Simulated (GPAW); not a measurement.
Two runs on PtS2 (1T monolayer).

The cell holds 3 atoms: 1 Pt and 2 S. Its edges and angles: a = 3.507 Å, b = 3.507 Å, c = 13.900 Å, α = 90.0°, β = 90.0°, γ = 120.0°. Vacuum lies along c.

```xyz
3
Lattice="3.5075 0.0000 0.0000 -1.7537 3.0376 0.0000 0.0000 0.0000 13.9000" Properties=species:S:1:pos:R:3
Pt    0.0000    0.0000    6.9500
S     0.0000    2.0250    8.1622
S     1.7537    1.0125    5.7378
```

The structure was relaxed with LDA. The runs that relaxed it are not among those shown. Spin-orbit coupling is left out unless a run names it.

The first (GPAW, one-shot HSE06 on LDA, PAW, 9×9×1 mesh, static) moved the gap on the mesh from 1.80 eV to 2.74 eV.

Q: What gap does the second give (GPAW, G0W0 on LDA, extrapolated in the cutoff, PAW, 9×9×1 mesh, screening to 80 eV, full frequency, Hilbert transform)?

3.08 eV, that is +0.33 eV from the first. The hybrid holds a fixed share of exchange, while G0W0 computes the screening of this system.

These stock PAW sets were not made for GW.

In the G0W0, extrapolated in the cutoff run levels were corrected at 3 k points alone, so a gap called «on the mesh» is the least over those, and an edge elsewhere would be missed.

Wall times in the study that this comes from, which may hold more runs than are used here (GPAW, PtS2, 3 atoms, cutoff 450 eV), all on 4 MPI ranks of Arm Neoverse V1, shared host:

| run | level | k-mesh | bands | screening cutoff | frequencies | wall time |
| --- | --- | --- | --- | --- | --- | --- |
| SCF | LDA | 12×12×1 | – | – | – | 11 s |
| states at fixed density | LDA | 9×9×1 | 250 | – | – | 1.8 min |
| hybrid levels | HSE06 on LDA | 9×9×1 | – | – | – | 5.9 s |
| G0W0 | LDA | 9×9×1 | – | 80 eV | full frequency | 11 min |

Each time is that of one step. Some steps read the files of earlier runs, which need not all be listed here.

[Paths, hosts, dates, memory and timing lines, banners, echoed tables and standing remarks are left out of the program output.]

[Logs are printed without paths, hosts, clocks, repeated set-up lines and the standing remarks that a program may print on its own settings, such as how far it seeks lower states.]

[Runs of the session that timed out or met a known fault of the program may be left out.]

[Hosts, paths, dates, database ids (printed as entryN), source tags and the programs' standing remarks are cut or masked in the printed files.]
